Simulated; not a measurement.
Computed results, one entry a study.

## A hypothetical structure for FeBiS4

The structure is orthorhombic, space group Cmmm (No. 65). The conventional cell has a = 8.268 Å, b = 8.415 Å, c = 3.805 Å, α = 90.00°, β = 90.00°, γ = 90.00°. Nearest to Bi lie 6 S at 2.71 to 2.82 Å. Nearest to Fe lie 6 S at 2.27 to 2.31 Å. S has 2 Fe at 2.31 Å and 1 Bi at 2.82 Å nearest. Nearest to S lie 1 Fe at 2.27 Å and 2 Bi at 2.71 Å. Farther neighbours and most contacts between anions are not listed.

```xyz
6
Lattice="4.1339 -4.2073 0.0000 4.1339 4.2073 0.0000 0.0000 0.0000 3.8053" Properties=species:S:1:pos:R:3 pbc="T T T"
Bi    4.1339    0.0000    1.9027
Fe    0.0000    0.0000    0.0000
S     1.3137    0.0000    1.9027
S     6.9542    0.0000    1.9027
S     4.1339    1.9343    0.0000
S     4.1339   -1.9343    0.0000
```

| Property | Result |
| --- | --- |
| method | DFT, PBE, plane-wave PAW, files of the set soft_1, scalar-relativistic, ferromagnetic start, cell and ions relaxed at zero pressure; PAW set soft_1 (and 1 further level or step) |
| program | unnamed code |
| settings of one run | cutoff 420 eV, 5×5×7 k-mesh, Fermi-Dirac occupations, smearing width 0.05 eV, collinear spin, PAW set soft 1, starting moments 0 3 0 0 0 0 μB |
| cost | 2 runs, 69 s in all on 4 threads of Arm Neoverse V2, shared host (the runs of this entry) |
| notes | The run is spin-polarised, with a total moment of 2.43 μB a cell (absolute 2.60). Bands cross the Fermi level, so it is a metal or semimetal at this level. Spin-orbit coupling is left out, which can matter for elements this heavy. |
| space group, relaxed | Cmmm |
| conventional cell | a = 8.268, b = 8.415, c = 3.805 Å; α = 90.0°, β = 90.0°, γ = 90.0° |
| volume per atom | 22.06 Å³ (guess 24.23) |
| total moment | 2.43 μB in the cell of 6 atoms |

FeBiS4 relaxes to Cmmm with a = 8.268, b = 8.415 and c = 3.805 Å. The guessed volume was 10 % too large.

[Logs are printed without paths, hosts, clocks, repeated set-up lines and the standing remarks that a program may print on its own settings, such as how far it seeks lower states.]

[Hosts, paths, dates, database ids (printed as entryN), source tags and the programs' standing remarks are cut or masked in the printed files.]
